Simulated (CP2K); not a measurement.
## Inner-shell spectrum of methyloxirane

Aim: the absorption lines of gas-phase methyloxirane (C K edge), atom by atom, and how they depend on functional, basis and the core-level correction.

Program: CP2K 2026.2. Level of theory: linear-response TDDFT with core-valence separation, all-electron GAPW. Results are calculated unless marked as measured.

## Step 1: The structure

Bond lengths: C1–C2 1.487 Å, C2–C3 1.505 Å, C2–O4 1.432 Å, C3–O4 1.436 Å, C1–H5 1.095 Å, C1–H6 1.094 Å, C1–H7 1.094 Å, C2–H8 1.081 Å, C3–H9 1.083 Å, C3–H10 1.083 Å. Angles: C1–C2–C3 121.3°, C1–C2–O4 114.5°, C1–C2–H8 113.7°, C3–C2–O4 58.5°, C3–C2–H8 119.3°, O4–C2–H8 118.2°, C2–C1–H5 112.1°, C2–C1–H6 110.2°, C2–C1–H7 110.1°, H5–C1–H6 108.1°, H5–C1–H7 108.1°, H6–C1–H7 108.2°, C2–C3–O4 58.2°, C2–C3–H9 119.1°.

## Step 2: Relaxing the start structure

The start structure is a rough guess, built from the bonding pattern.

The input, run.inp:

```
&GLOBAL
  PROJECT mol
  RUN_TYPE GEO_OPT
  PRINT_LEVEL LOW
  PREFERRED_DIAG_LIBRARY SCALAPACK
&END GLOBAL
&MOTION
  &GEO_OPT
    OPTIMIZER BFGS
    MAX_ITER 60
    MAX_FORCE 6.0E-4
    MAX_DR 6.0E-3
    RMS_DR 3.0E-3
  &END GEO_OPT
&END MOTION
&FORCE_EVAL
  &DFT
    BASIS_SET_FILE_NAME BASIS_MOLOPT_UZH
    POTENTIAL_FILE_NAME POTENTIAL_UZH
    CHARGE 0
    &MGRID
      CUTOFF 320
      REL_CUTOFF 40
    &END MGRID
    &SCF
      EPS_SCF 1.0E-6
      MAX_SCF 60
    &END SCF
    &XC
      &XC_FUNCTIONAL PBE
      &END XC_FUNCTIONAL
    &END XC
  &END DFT
  &SUBSYS
    &CELL
      ABC 11 11 11
      PERIODIC XYZ
    &END CELL
    &TOPOLOGY
      &CENTER_COORDINATES
      &END CENTER_COORDINATES
    &END TOPOLOGY
    &COORD
      C    -1.181000   -0.064300    0.371400
      C     0.045800    0.475600   -0.271600
      C     1.330300   -0.307800   -0.286600
      O     1.111900    0.770100    0.637200
      H    -0.947700   -0.741600    1.199600
      H    -1.792900    0.754100    0.762900
      H    -1.777500   -0.615800   -0.361700
      H    -0.155200    1.179100   -1.067700
      H     1.337800   -1.314100    0.112500
      H     2.028400   -0.135200   -1.095900
    &END COORD
    &KIND C
      BASIS_SET TZV2P-MOLOPT-PBE-GTH-q4
      POTENTIAL GTH-PBE-q4
    &END KIND
    &KIND O
      BASIS_SET TZV2P-MOLOPT-PBE-GTH-q6
      POTENTIAL GTH-PBE-q6
    &END KIND
    &KIND H
      BASIS_SET TZV2P-MOLOPT-PBE-GTH-q1
      POTENTIAL GTH-PBE-q1
    &END KIND
  &END SUBSYS
&END FORCE_EVAL
```

The run is started by

```console
> OMP_NUM_THREADS=2 cp2k.psmp -i run.inp -o run.out
```

Numbers of over 12 decimals in the logs are rounded to 6 here.

What it wrote:

```text
 [... set-up and first SCF ...]
    14 DIIS/Diag.  0.11E-05    0.7     0.00000058       -36.6143390262 -3.61E-12
  *** SCF run converged in    14 steps ***
  Electronic density on regular grids:        -23.9999999959        0.0000000041
  Core density on regular grids:               23.9999999984       -0.0000000016
  Total charge density on r-space grids:        0.0000000025
  Total charge density g-space grids:           0.0000000025
  Overlap energy of the core charge distribution:               2.08787e-06
[...]
Total charge density on r-space grids:        0.0000000879
  Total charge density g-space grids:           0.0000000879
  Overlap energy of the core charge distribution:               1.65461e-06
  Self energy of the core charge distribution:                -89.974636
  Core Hamiltonian energy:                                     27.310082
  Hartree energy:                                              36.915654
  Exchange-correlation energy:                                -10.868578
  Total energy:                                               -36.617476
 ENERGY| Total FORCE_EVAL ( QS ) energy [hartree]            -36.617476
```

Wall time 92 s (2 threads of Arm Neoverse V2, shared host); peak memory 0.74 GiB; 2.5 min of CPU time.

The optimisation converged. Bond lengths (Å): C1–C2 1.503, C2–C3 1.473, C2–O4 1.455, C3–O4 1.451, C–H 1.094 to 1.100.

## Step 3: C K edge, PBEh(45%), aug-cc-pVDZ

One atom of each bonding pattern is excited: C1 (bonded to C and 3 H), C2 (bonded to 2 C, O and H) and C3 (bonded to C, O and 2 H).

The input, run.inp:

```
&GLOBAL
  PROJECT mol
  RUN_TYPE ENERGY
  PRINT_LEVEL LOW
  PREFERRED_DIAG_LIBRARY SCALAPACK
&END GLOBAL
&FORCE_EVAL
  &DFT
    BASIS_SET_FILE_NAME EMSL_BASIS_SETS
    POTENTIAL_FILE_NAME POTENTIAL
    AUTO_BASIS RI_XAS MEDIUM
    CHARGE 0
    &MGRID
      CUTOFF 300
      REL_CUTOFF 50
      NGRIDS 5
    &END MGRID
    &QS
      METHOD GAPW
    &END QS
    &POISSON
      PERIODIC NONE
      PSOLVER WAVELET
    &END POISSON
    &SCF
      SCF_GUESS ATOMIC
      EPS_SCF 1.0E-07
      MAX_SCF 60
    &END SCF
    &XC
      &XC_FUNCTIONAL
        &HYB_GGA_XC_PBEH
          _BETA 0.45
        &END HYB_GGA_XC_PBEH
      &END XC_FUNCTIONAL
      &HF
        FRACTION 0.45
        &MEMORY
          MAX_MEMORY 4800
        &END MEMORY
      &END HF
    &END XC
    &XAS_TDP
      &DONOR_STATES
        DEFINE_EXCITED BY_INDEX
        ATOM_LIST 1 2 3
        STATE_TYPES 1s 1s 1s
        N_SEARCH 4
        LOCALIZE
      &END DONOR_STATES
      TAMM_DANCOFF T
      N_EXCITED 30
      GRID C 150 200
      &KERNEL
        RI_REGION 3
        &XC_FUNCTIONAL
          &HYB_GGA_XC_PBEH
            _BETA 0.45
          &END HYB_GGA_XC_PBEH
        &END XC_FUNCTIONAL
        &EXACT_EXCHANGE
          FRACTION 0.45
        &END EXACT_EXCHANGE
      &END KERNEL
    &END XAS_TDP
    &LOCALIZE
    &END LOCALIZE
  &END DFT
  &SUBSYS
    &CELL
      ABC 12 12 12
      PERIODIC NONE
    &END CELL
    &TOPOLOGY
      &CENTER_COORDINATES
      &END CENTER_COORDINATES
    &END TOPOLOGY
    &COORD
      C    -1.200883   -0.067522    0.372709
      C     0.051417    0.455129   -0.274275
      C     1.305536   -0.316831   -0.309470
      O     1.149433    0.785814    0.620898
      H    -0.950400   -0.762325    1.185079
      H    -1.792144    0.757497    0.794519
      H    -1.829835   -0.594568   -0.359625
      H    -0.094153    1.198007   -1.067319
      H     1.331852   -1.310260    0.149152
      H     2.029176   -0.144941   -1.111669
    &END COORD
    &KIND C
      BASIS_SET aug-cc-pVDZ
      POTENTIAL ALL
    &END KIND
    &KIND O
      BASIS_SET aug-cc-pVDZ
      POTENTIAL ALL
    &END KIND
    &KIND H
      BASIS_SET aug-cc-pVDZ
      POTENTIAL ALL
    &END KIND
  &END SUBSYS
&END FORCE_EVAL
```

What it wrote:

```text
[banner, memory and clock lines left out]
 [... set-up lines ...]
 [... banner ...]
 TOTAL NUMBERS AND MAXIMUM NUMBERS
  Total number of            - Atomic kinds:                                   3
                             - Atoms:                                         10
                             - Shell sets:                                    62
                             - Shells:                                        66
                             - Primitive Cartesian functions:                110
                             - Cartesian basis functions:                    154
                             - Spherical basis functions:                    146
  Maximum angular momentum of the orbital basis functions:                     2
 SCF PARAMETERS         Density guess:                                    ATOMIC
                        max_scf:                                              60
                        max_scf_history:                                       0
                        max_diis:                                              4
                        eps_scf:                                        1.00E-07
                        eps_scf_history:                                0.00E+00
                        eps_diis:                                       1.00E-01
                        eps_eigval:                                     1.00E-05
                        level_shift [a.u.]:                             0.000000
                        Mixing method:                           DIRECT_P_MIXING
                        No outer SCF
 Extrapolation method: initial_guess
 Number of electrons:                                                         32
 Number of occupied orbitals:                                                 16
 Number of molecular orbitals:                                                16
 Number of orbital functions:                                                146
 Number of independent orbital functions:                                    146
 SCF WAVEFUNCTION OPTIMIZATION
  Step     Update method      Time    Convergence         Total energy    Change
     1 P_Mix/Diag. 0.40E+00    6.6     0.54814213      -193.9190228204 -1.94E+02
     2 P_Mix/Diag. 0.40E+00    1.8     0.29739710      -193.3630211468  5.56E-01
     3 P_Mix/Diag. 0.40E+00    1.8     0.16899110      -193.1284739052  2.35E-01
     4 P_Mix/Diag. 0.40E+00    1.8     0.10716887      -193.0255676159  1.03E-01
     5 P_Mix/Diag. 0.40E+00    1.8     0.06776894      -192.9778501496  4.77E-02
     6 DIIS/Diag.  0.44E-02    1.8     0.05271043      -192.9544057437  2.34E-02
     7 DIIS/Diag.  0.11E-02    1.8     0.00135013      -192.9268972843  2.75E-02
     8 DIIS/Diag.  0.20E-02    1.8     0.00348274      -192.9268939175  3.37E-06
     9 DIIS/Diag.  0.19E-03    1.8     0.00023243      -192.9268989482 -5.03E-06
    10 DIIS/Diag.  0.11E-03    1.8     0.00021434      -192.9268989757 -2.76E-08
    11 DIIS/Diag.  0.11E-04    2.0     0.00000962      -192.9268990075 -3.17E-08
    12 DIIS/Diag.  0.68E-05    1.8     0.00000333      -192.9268990077 -2.41E-10
    13 DIIS/Diag.  0.49E-05    1.8     0.00000170      -192.9268990077 -2.14E-11
    14 DIIS/Diag.  0.10E-05    1.8     0.00000044      -192.9268990078 -1.10E-11
    15 DIIS/Diag.  0.33E-06    1.8     0.00000012      -192.9268990078 -6.54E-13
    16 DIIS/Diag.  0.11E-06    1.8     0.00000005      -192.9268990078  1.14E-13
  *** SCF run converged in    16 steps ***
  Electronic density on regular grids:        -24.5313915305        7.4686084695
  Core density on regular grids:               32.0000000000       -0.0000000000
  Hard and soft densities (Lebedev):         -161.5865886021     -154.1179799143
  Total Rho_soft + Rho1_hard - Rho1_soft      -32.0000002182
  Total charge density (r-space):              -0.0000002182
  Total Rho_soft + Rho0_soft (g-space):        -0.0000002766
  Overlap energy of the core charge distribution:               4.73266e-06
  Self energy of the core charge distribution:               -168.711204
  Core Hamiltonian energy:                                    -25.605411
  Hartree energy:                                              60.245874
  Exchange-correlation energy:                                 -6.617443
  Hartree-Fock Exchange energy:                               -11.638383
  GAPW| Exc from hard and soft atomic rho1:                    -8.611072
  GAPW| local Eh = 1 center integrals:                        -31.989264
  Total energy:                                              -192.926899
  !===========================================================================!
  !                              XAS TDP                                      !
  !    Starting TDDFPT driven X-rays absorption spectroscopy calculations     !
  !===========================================================================!
  # Create and initialize the XAS_TDP environment
 LOCALIZE| The spread relative to a set of orbitals is computed
 LOCALIZE| Orbitals to be localized: Those with index between          1 and        4
 LOCALIZE| Spread defined by the Berry phase operator
 LOCALIZE| Optimal unitary transformation generated by Jacobi algorithm
  XAS_TDP| Reference calculation: Restricted Closed-Shell Kohn-Sham
  XAS_TDP| Tamm-Dancoff Approximation (TDA): On
  XAS_TDP| Transition Dipole Representation: VELOCITY
  XAS_TDP| EPS_PGF_XAS: 1.0E-05 (= EPS_PGF_ORB)
  XAS_TDP| EPS_FILTER: 1.0E-10
  XAS_TDP| Radial Grid(s) Info: Kind,  na,  nr
                                   C, 150, 200
  XAS_TDP| RI Region's Radius:  3.00 Ang
  XAS_TDP| XC Kernel Functional(s) used for the kernel:
 [... set-up lines ...]
  XAS_TDP| Exact Exchange Kernel: Yes
  EXACT_EXCHANGE| Scale: 0.450
  EXACT_EXCHANGE| Potential : Coulomb
  EXACT_EXCHANGE| EPS_SCREENING: 1.0E-08
  XAS_TDP| Overlap matrix occupation:  1.00
  # Localizing core orbitals for better identification
    Spread Functional     sum_in -w_i ln(|z_in|^2)    sum_in w_i(1-|z_in|^2)
                          sum_in w_i(1-|z_in|^2)/n
    Initial Spread (Berry) :                 0.3588690335        0.3584342892
                                             0.0896085723
    Localization by iterative Jacobi rotation
    Localization  for spin   1 converged in      2 iterations
    Spread Functional     sum_in -w_i ln(|z_in|^2)    sum_in w_i(1-|z_in|^2)
                          sum_in w_i(1-|z_in|^2)/n
    Total Spread (Berry) :                   0.3486710739        0.3482631426
                                             0.0870657857
  # Diagonalize localized MOs wrt the KS matrix in the subspace of each excited
    atom for better donor state identification.
  # Assign the relevant subset of the    4  lowest energy MOs to excited atoms
                    Associated    Associated        Distance to   MO spread (Ang^2)
  Spin  MO index    atom index     atom kind    MO center (Ang)   -w_i ln(|z_ij|^2)
     1         2             2             C          1.207E-04           2.755E-02
     1         3             3             C          1.185E-04           2.755E-02
     1         4             1             C          1.008E-05           2.756E-02
  # Integrating the xc kernel on the atomic grids ...
      Excited atom, natoms in RI_REGION:
                 1                    9
                 2                   10
                 3                    8
  # Computing the RI 3-center Coulomb integrals ...
  # Computing the RI 3-center Exchange integrals for batch    1(/   2) of 2 atoms of kind: C
  # Start of calculations for donor state of type 1s for atom   2 of kind C
    The following localized MO(s) have been associated with the donor state(s)
    based on the overlap with the components of a minimal STO basis:
                                             Spin   MO index     overlap(sum)
                                                1          2          0.98850
    The next best overlap for spin 1 is 0.00000 for MO with index    1
    Mulliken population analysis retricted to the associated MO(s) yields:
                                                  Spin  MO index     charge
                                                     1         2      0.988
    Calculations done:
    First singlet XAS excitation energy (eV):                285.069199
  # Start of calculations for donor state of type 1s for atom   3 of kind C
    The following localized MO(s) have been associated with the donor state(s)
    based on the overlap with the components of a minimal STO basis:
                                             Spin   MO index     overlap(sum)
                                                1          3          0.99191
    The next best overlap for spin 1 is 0.00000 for MO with index    1
    Mulliken population analysis retricted to the associated MO(s) yields:
                                                  Spin  MO index     charge
                                                     1         3      0.992
    Calculations done:
    First singlet XAS excitation energy (eV):                284.623725
  # Computing the RI 3-center Exchange integrals for batch    2(/   2) of 1 atoms of kind: C
  # Start of calculations for donor state of type 1s for atom   1 of kind C
    The following localized MO(s) have been associated with the donor state(s)
    based on the overlap with the components of a minimal STO basis:
                                             Spin   MO index     overlap(sum)
                                                1          4          0.99004
    The next best overlap for spin 1 is 0.00000 for MO with index    1
    Mulliken population analysis retricted to the associated MO(s) yields:
                                                  Spin  MO index     charge
                                                     1         4      0.990
    Calculations done:
    First singlet XAS excitation energy (eV):                283.802402
  !===========================================================================!
  !     End of TDDFPT driven X-rays absorption spectroscopy calculations      !
  !===========================================================================!
 ENERGY| Total FORCE_EVAL ( QS ) energy [hartree]           -192.926899
```

Wall time 46 s (2 threads); peak memory 1.4 GiB; 79 s of CPU time.

146 basis functions. The leading line of an atom is its first one with 35 % of the strongest within 2.5 eV of its lowest line over the strength cut. The first lines with a strength over 0.0015, states within 0.01 eV together:

| atom | energy (eV) | states | strength, one atom |
| --- | --- | --- | --- |
| C1 (bonded to C and 3 H) | 283.80 | 1 | 0.0072 |
|  | 284.51 | 1 | 0.0175 |
|  | 284.53 | 1 | 0.0200 |
|  | 284.97 | 1 | 0.0030 |
|  | 285.43 | 1 | 0.0058 |
|  | 285.56 | 1 | 0.0017 |
|  | 285.72 | 1 | 0.0034 |
| C2 (bonded to 2 C, O and H) | 285.07 | 1 | 0.0552 |
|  | 285.55 | 1 | 0.0124 |
|  | 286.14 | 1 | 0.0110 |
|  | 286.57 | 1 | 0.0029 |
|  | 287.33 | 1 | 0.0035 |
|  | 287.56 | 1 | 0.0030 |
|  | 288.04 | 1 | 0.0121 |
| C3 (bonded to C, O and 2 H) | 284.62 | 1 | 0.0431 |
|  | 285.30 | 1 | 0.0073 |
|  | 285.76 | 1 | 0.0195 |
|  | 286.36 | 1 | 0.0185 |
|  | 286.97 | 1 | 0.0060 |
|  | 287.24 | 1 | 0.0017 |
|  | 287.31 | 1 | 0.0021 |

On this uncorrected scale the thresholds (GW2X ionisation energy less its shift, from the run below) lie at C1 285.9, C2 287.5 and C3 287.3 eV; lines above them are discretised continuum.

Broadened with Gaussians of full width 0.5 eV, alike atoms added (oscillator strength per eV; rows of zeros left out):

```csv
E (eV),sum,C1,C2,C3
283.50,0.005,0.005,0.000,0.000
283.75,0.013,0.013,0.000,0.000
284.00,0.013,0.012,0.000,0.001
284.25,0.050,0.033,0.000,0.017
284.50,0.142,0.071,0.003,0.068
284.75,0.145,0.043,0.034,0.068
285.00,0.134,0.013,0.099,0.022
285.25,0.109,0.012,0.081,0.016
285.50,0.079,0.018,0.036,0.026
285.75,0.070,0.013,0.019,0.039
286.00,0.054,0.006,0.019,0.029
286.25,0.063,0.007,0.021,0.035
286.50,0.055,0.014,0.012,0.030
286.75,0.048,0.029,0.005,0.014
287.00,0.063,0.044,0.004,0.015
287.25,0.066,0.043,0.009,0.013
287.50,0.052,0.027,0.012,0.014
287.75,0.055,0.020,0.014,0.021
288.00,0.082,0.026,0.029,0.027
288.25,0.078,0.021,0.030,0.027
288.50,0.052,0.009,0.018,0.025
288.75,0.043,0.009,0.011,0.023
289.00,0.045,0.013,0.020,0.012
289.25,0.045,0.009,0.026,0.010
289.50,0.034,0.007,0.016,0.012
289.75,0.021,0.005,0.008,0.008
290.00,0.021,0.009,0.007,0.005
290.25,0.038,0.018,0.010,0.011
290.50,0.044,0.015,0.016,0.013
290.75,0.042,0.007,0.023,0.012
291.00,0.038,0.002,0.021,0.015
291.25,0.023,0.001,0.015,0.006
291.50,0.030,0.003,0.025,0.002
291.75,0.041,0.009,0.027,0.006
292.00,0.047,0.016,0.016,0.015
```

(Continued in part 2 of 3.)

[Banner, clock and machine lines of the logs are left out without a mark of their own.]

[Logs are printed without paths, hosts, clocks, repeated set-up lines and the standing remarks that a program may print on its own settings, such as how far it seeks lower states.]

[Hosts, paths, dates, database ids (printed as entryN), source tags and the programs' standing remarks are cut or masked in the printed files.]
